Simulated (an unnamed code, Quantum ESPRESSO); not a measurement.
# SnO (F-43m): faulty phonon inputs

Aim: a sound run on SnO (F-43m), then inputs with one fault each.

Calculated with Quantum ESPRESSO 7.5; DFT LDA, scalar-relativistic, plane waves, PseudoDojo norm-conserving pseudopotentials.

The structure was built from a prototype and need not be the compound's stable phase.

## (1) Set-up

It takes space group F-43m (No. 216, cubic). The conventional cell has a = 5.324 Å, b = 5.324 Å, c = 5.324 Å, α = 90.00°, β = 90.00°, γ = 90.00°. Nearest to Sn lie 4 O at 2.31 Å. Nearest to O lie 4 Sn at 2.31 Å. Farther neighbours and most contacts between anions are not listed.

As a file:

```cif
data_structure
_symmetry_space_group_name_H-M 'F-43m'
_symmetry_Int_Tables_number 216
_cell_length_a 5.3235
_cell_length_b 5.3235
_cell_length_c 5.3235
_cell_angle_alpha 90.000
_cell_angle_beta 90.000
_cell_angle_gamma 90.000
_cell_volume 150.87
loop_
_atom_site_label
_atom_site_type_symbol
_atom_site_symmetry_multiplicity
_atom_site_Wyckoff_symbol
_atom_site_fract_x
_atom_site_fract_y
_atom_site_fract_z
_atom_site_occupancy
Sn1 Sn 4 a 0.00000 0.00000 0.00000 1
O1 O 4 d 0.25000 0.25000 0.75000 1
```

## (2) Ground state

The response is built on this ground state, so it is converged far tighter than an energy would need. Occupations are smeared.

scf.in

```
 &control
    calculation='scf',
    prefix='x',
    outdir='./tmp',
    pseudo_dir='./pseudo',
    tprnfor=.true.,
    tstress=.true.,
 /
 &system
    ibrav=0,
    nat=2,
    ntyp=2,
    ecutwfc=84.0,
    occupations='smearing',
    smearing='mv',
    degauss=0.02,
 /
 &electrons
    conv_thr=1.0d-12,
    mixing_beta=0.7,
    electron_maxstep=100,
 /
ATOMIC_SPECIES
 Sn    118.7100  Sn.upf
 O      15.9990  O.upf
CELL_PARAMETERS angstrom
    -2.661767043    0.000000000    2.661767043
     0.000000000    2.661767043    2.661767043
    -2.661767043    2.661767043    0.000000000
ATOMIC_POSITIONS crystal
 Sn     0.000000000   0.000000000   0.000000000
 O      0.250000000   0.250000000   0.250000000
K_POINTS automatic
 12 12 12 0 0 0
```

Run with:

```console
> OMP_NUM_THREADS=1 mpirun -n 4 pw.x -nk 4 -in scf.in > scf.out
```

Log:

```text
[banners, grids, parts of the stress and lines that vanish by symmetry left out]
Program PWSCF v.7.5
     Message from routine setup:
     using ibrav=0 with symmetry is DISCOURAGED, use correct ibrav instead
[...]
kinetic-energy cutoff     =      84.0000  Ry
     charge density cutoff     =     336.0000  Ry
     scf convergence threshold =      1.0E-12
[...]
Exchange-correlation= SLA  PW   NOGX NOGC
                           (   1   4   0   0   0   0   0)
[...]
24 Sym. Ops. (no inversion) found
[...]
number of k points=    72  Marzari-Vanderbilt smearing, width (Ry)=  0.0200
[...]
End of self-consistent calculation
[...]
the Fermi energy is     9.1818 ev
!    total energy              =    -190.12817828 Ry
[...]
convergence has been achieved in  25 iterations
[...]
atom    1 type  1   force =    -0.00000000   -0.00000000    0.00000000
     atom    2 type  2   force =     0.00000000   -0.00000000    0.00000000
     Total force =     0.000000     Total SCF correction =     0.000000
[...]
total   stress  (Ry/bohr**3)                   (kbar)     P=        0.17
[...]
XML data file, charge density, pseudopotentials, collected wavefunctions

   JOB DONE.
```

Wall time 38 s (4 MPI ranks of Arm Neoverse V1, shared host).

This step gave:

```yaml
volume_per_atom: 18.86 Å³
pressure: 0.017 GPa
gap_on_the_k_mesh: 0 eV
```

The cell stands at 0.017 GPa, close enough for phonons.

## (3) Linear response at Γ

At q = 0 one unit cell holds all displacements; symmetry groups them into irreducible representations that are solved one by one. With smeared occupations no response to a homogeneous field can be asked.

ph.in

```
phonons
 &inputph
    prefix='x',
    outdir='./tmp',
    fildyn='g.dyn',
    tr2_ph=1.0d-18,
    alpha_mix(1)=0.4,
    nmix_ph=8,
 /
0.000000000000 0.000000000000 0.000000000000
```

Run with:

```console
> OMP_NUM_THREADS=1 mpirun -n 4 ph.x -nk 4 -in ph.in > ph.out
```

Log:

```text
[banners, grids, parts of the stress and lines that vanish by symmetry left out]
[banner, memory and clock lines left out]
Program PHONON v.7.5

     ./tmp/x.save/

     IMPORTANT: XC functional enforced from input :
     Exchange-correlation= PW
                           (   1   4   0   0   0   0   0)
     Any further DFT definition will be discarded
     Please, verify this is what you really want

     G-vector sticks info

     Reading collected, re-writing distributed wavefunctions in ./tmp/

     Number and degeneracy of irreps per q-point
       N         xq(1)         xq(2)         xq(3)   N irreps
       1   0.000000000   0.000000000   0.000000000       2
        3   3

     Calculation of q =    0.0000000   0.0000000   0.0000000

     phonons

     bravais-lattice index     =            0
     lattice parameter (alat)  =       7.1135  a.u.
     unit-cell volume          =     254.5287 (a.u.)^3
     number of atoms/cell      =            2
     number of atomic types    =            2
     kinetic-energy cut-off    =      84.0000  Ry
     charge density cut-off    =     336.0000  Ry
     convergence threshold     =      1.0E-18
     beta                      =       0.4000
     number of iterations used =            8
     Exchange-correlation= PW
                           (   1   4   0   0   0   0   0)

     celldm(1)=    7.11351  celldm(2)=    0.00000  celldm(3)=    0.00000
     celldm(4)=    0.00000  celldm(5)=    0.00000  celldm(6)=    0.00000

     crystal axes: (cart. coord. in units of alat)
               a(1) = ( -0.7071  0.0000  0.7071 )
               a(2) = (  0.0000  0.7071  0.7071 )
               a(3) = ( -0.7071  0.7071  0.0000 )

     reciprocal axes: (cart. coord. in units 2 pi/alat)
               b(1) = ( -0.7071 -0.7071  0.7071 )
               b(2) = (  0.7071  0.7071  0.7071 )
               b(3) = ( -0.7071  0.7071 -0.7071 )

     Atoms inside the unit cell:

     Cartesian axes

     site n.  atom      mass           positions (alat units)
        1  Sn    118.7100   tau(    1) = (    0.00000    0.00000    0.00000  )
        2  O      15.9990   tau(    2) = (   -0.35355    0.35355    0.35355  )

     Computing dynamical matrix for
                    q = (   0.0000000   0.0000000   0.0000000 )

     25 Sym.Ops. (with q -> -q+G )

     G cutoff =  430.6727  (  26469 G-vectors)     FFT grid: ( 45, 45, 45)

     number of k points=    72  Marzari-Vanderbilt smearing, width (Ry)=  0.0200
                       cart. coord. in units 2pi/alat
        k(    1) = (   0.0000000   0.0000000   0.0000000), wk =   0.0011574
        k(    2) = (  -0.0589256   0.0589256  -0.0589256), wk =   0.0092593
        k(    3) = (  -0.1178511   0.1178511  -0.1178511), wk =   0.0092593
        [... further k-points left out ...]

     PseudoPot. # 1 for Sn read from file:
     ./pseudo/Sn.upf
     Pseudo is Norm-conserving + core correction, Zval = 14.0
     Using radial grid of 1608 points,  6 beta functions with:
                l(1) =   0
                l(2) =   0
                l(3) =   1
                l(4) =   1
                l(5) =   2
                l(6) =   2

     PseudoPot. # 2 for O  read from file:
     ./pseudo/O.upf
     Pseudo is Norm-conserving + core correction, Zval =  6.0
     Using radial grid of  926 points,  5 beta functions with:
                l(1) =   0
                l(2) =   0
                l(3) =   1
                l(4) =   1
                l(5) =   2

     Mode symmetry, T_d (-43m)  point group:

     Atomic displacements:
     There are    2 irreducible representations

     Representation     1      3 modes -  To be done

     Representation     2      3 modes -  To be done

     Alpha used in Ewald sum =   2.8000

     Representation #   1 modes #   1   2   3

     Self-consistent Calculation
      iter #   1   av.it.:   8.1
      thresh= 1.000E-02 alpha_mix =  0.400 |ddv_scf|^2 =  5.032E-07
      iter #   2   av.it.:  14.9
      thresh= 7.094E-05 alpha_mix =  0.400 |ddv_scf|^2 =  5.066E-08
      iter #   3   av.it.:  15.3
      thresh= 2.251E-05 alpha_mix =  0.400 |ddv_scf|^2 =  3.682E-10
      iter #   4   av.it.:  15.1
      thresh= 1.919E-06 alpha_mix =  0.400 |ddv_scf|^2 =  6.145E-11
      iter #   5   av.it.:  16.2
      thresh= 7.839E-07 alpha_mix =  0.400 |ddv_scf|^2 =  3.359E-13
      iter #   6   av.it.:  16.3
      thresh= 5.796E-08 alpha_mix =  0.400 |ddv_scf|^2 =  1.390E-14
      iter #   7   av.it.:  16.3
      thresh= 1.179E-08 alpha_mix =  0.400 |ddv_scf|^2 =  3.264E-16
      iter #   8   av.it.:  16.9
      thresh= 1.807E-09 alpha_mix =  0.400 |ddv_scf|^2 =  1.845E-18
      iter #   9   av.it.:  16.3
      thresh= 1.358E-10 alpha_mix =  0.400 |ddv_scf|^2 =  3.079E-19

     End of self-consistent calculation

     Convergence has been achieved

     Representation #   2 modes #   4   5   6

     Self-consistent Calculation
      iter #   1   av.it.:  10.4
      thresh= 1.000E-02 alpha_mix =  0.400 |ddv_scf|^2 =  2.919E-06
      iter #   2   av.it.:  16.0
      thresh= 1.708E-04 alpha_mix =  0.400 |ddv_scf|^2 =  1.078E-08
      iter #   3   av.it.:  15.8
      thresh= 1.038E-05 alpha_mix =  0.400 |ddv_scf|^2 =  1.874E-09
      iter #   4   av.it.:  16.0
      thresh= 4.329E-06 alpha_mix =  0.400 |ddv_scf|^2 =  4.038E-11
      iter #   5   av.it.:  16.0
      thresh= 6.355E-07 alpha_mix =  0.400 |ddv_scf|^2 =  1.646E-12
      iter #   6   av.it.:  15.9
      thresh= 1.283E-07 alpha_mix =  0.400 |ddv_scf|^2 =  3.622E-14
      iter #   7   av.it.:  15.9
      thresh= 1.903E-08 alpha_mix =  0.400 |ddv_scf|^2 =  2.995E-15
      iter #   8   av.it.:  16.2
      thresh= 5.472E-09 alpha_mix =  0.400 |ddv_scf|^2 =  2.656E-17
      iter #   9   av.it.:  16.3
      thresh= 5.154E-10 alpha_mix =  0.400 |ddv_scf|^2 =  1.077E-18
      iter #  10   av.it.:  16.4
      thresh= 1.038E-10 alpha_mix =  0.400 |ddv_scf|^2 =  3.224E-20

     End of self-consistent calculation

     Convergence has been achieved

     Number of q in the star =    1
     List of q in the star:
          1   0.000000000   0.000000000   0.000000000

     Diagonalizing the dynamical matrix

     q = (    0.000000000   0.000000000   0.000000000 )

 **************************************************************************
     freq (    1) =      -0.054873 [THz] =      -1.830381 [cm-1]
     freq (    2) =      -0.054873 [THz] =      -1.830381 [cm-1]
     freq (    3) =      -0.054873 [THz] =      -1.830381 [cm-1]
     freq (    4) =       6.502630 [THz] =     216.904401 [cm-1]
     freq (    5) =       6.502630 [THz] =     216.904401 [cm-1]
     freq (    6) =       6.502630 [THz] =     216.904401 [cm-1]
 **************************************************************************

     Mode symmetry, T_d (-43m)  point group:

     freq (   1-   3) =         -1.8  [cm-1]   --> T_2  G_15 P_4   I+R
     freq (   4-   6) =        216.9  [cm-1]   --> T_2  G_15 P_4   I+R
```

It took 6.2 min on 4 MPI ranks; 25 min of CPU time.

Numbers from this step:

- largest acoustic frequency at the zone centre before the sum rule: -1.83 cm⁻¹
- highest optical zone-centre mode (no LO-TO term): 216.9 cm⁻¹
- lowest optical zone-centre mode: 216.9 cm⁻¹

The acoustic modes at Γ come out as far as 1.8 cm⁻¹ from zero, where they should vanish, a small numerical error.

## (4) Linear response at Γ: electron-phonon sums without their files

A fault is put into the input on purpose.

It starts from a fresh copy of the ground state of step 2.

ph.in

```
phonons
 &inputph
    prefix='x',
    outdir='./tmp',
    fildyn='b.dyn',
    tr2_ph=1.0d-18,
    alpha_mix(1)=0.4,
    nmix_ph=8,
    electron_phonon='interpolated',
 /
0.000000000000 0.000000000000 0.000000000000
```

Log:

```text
[banner, memory and clock lines left out]
Program PHONON v.7.5

     ./tmp/x.save/

     IMPORTANT: XC functional enforced from input :
     Exchange-correlation= PW
                           (   1   4   0   0   0   0   0)
     Any further DFT definition will be discarded
     Please, verify this is what you really want

     G-vector sticks info

     Reading collected, re-writing distributed wavefunctions in ./tmp/

 %%%%%%%%%%%%%%%%%%%%%%%%%%%%%%%%%%%%%%%%%%%%%%%%%%%%%%%%%%%%%%%%%%%%%%%%%%%%%%
     Error in routine phq_readin (1):
     El-ph needs a DeltaVscf file
 %%%%%%%%%%%%%%%%%%%%%%%%%%%%%%%%%%%%%%%%%%%%%%%%%%%%%%%%%%%%%%%%%%%%%%%%%%%%%%

     stopping ...
```

It took 0.79 s on 4 MPI ranks.

The program refused the input: “Error in routine phq_readin (1)”.

The fault: electron-phonon sums without their files.

The sums need a metal and the stored change of the potential (fildvscf).

## (5) Self-consistent run for the response: a misspelt card

scf.in, as its differences from that of step 2:

```diff
@@ -18,5 +18,5 @@
  &electrons
-    conv_thr=1.0d-12,
+    conv_thr=1.0d-10,
     mixing_beta=0.7,
-    electron_maxstep=100,
+    electron_maxstep=60,
  /
@@ -29,3 +29,3 @@
     -2.661767043    2.661767043    0.000000000
-ATOMIC_POSITIONS crystal
+ATOMIC_POSITION crystal
  Sn     0.000000000   0.000000000   0.000000000
```

Run with:

```console
> OMP_NUM_THREADS=1 mpirun -n 4 pw.x -nk 4 -in scf.in > scf.out
```

Log:

```text
[banner, memory and clock lines left out]
Program PWSCF v.7.5

Warning: card ATOMIC_POSITION CRYSTAL ignored
Warning: card  SN     0.000000000   0.000000000   0.000000000 ignored
Warning: card  O      0.250000000   0.250000000   0.250000000 ignored

 %%%%%%%%%%%%%%%%%%%%%%%%%%%%%%%%%%%%%%%%%%%%%%%%%%%%%%%%%%%%%%%%%%%%%%%%%%%%%%
     Error in routine pos_iosys (1):
     atomic position info missing
 %%%%%%%%%%%%%%%%%%%%%%%%%%%%%%%%%%%%%%%%%%%%%%%%%%%%%%%%%%%%%%%%%%%%%%%%%%%%%%

     stopping ...
```

Elapsed: 0.53 s, on 4 MPI ranks.

The program refused the input: “Error in routine pos_iosys (1): atomic position info missing”.

The fault: a misspelt card.

Card names are matched letter by letter.

## (6) Results

```yaml
electron_phonon_sums_without_their_files_ph_x: refused: Error in routine phq_readin (1)
a_misspelt_card_pw_x: refused: Error in routine pos_iosys (1): atomic position info missing
```

**Reading.** An error message ends the chain for electron-phonon sums without their files and a misspelt card.

[Host names and launcher messages were left out of these logs when they were recorded.]

[Logs are printed without paths, hosts, clocks, repeated set-up lines and the standing remarks that a program may print on its own settings, such as how far it seeks lower states.]

[Hosts, paths, dates, database ids (printed as entryN), source tags and the programs' standing remarks are cut or masked in the printed files.]
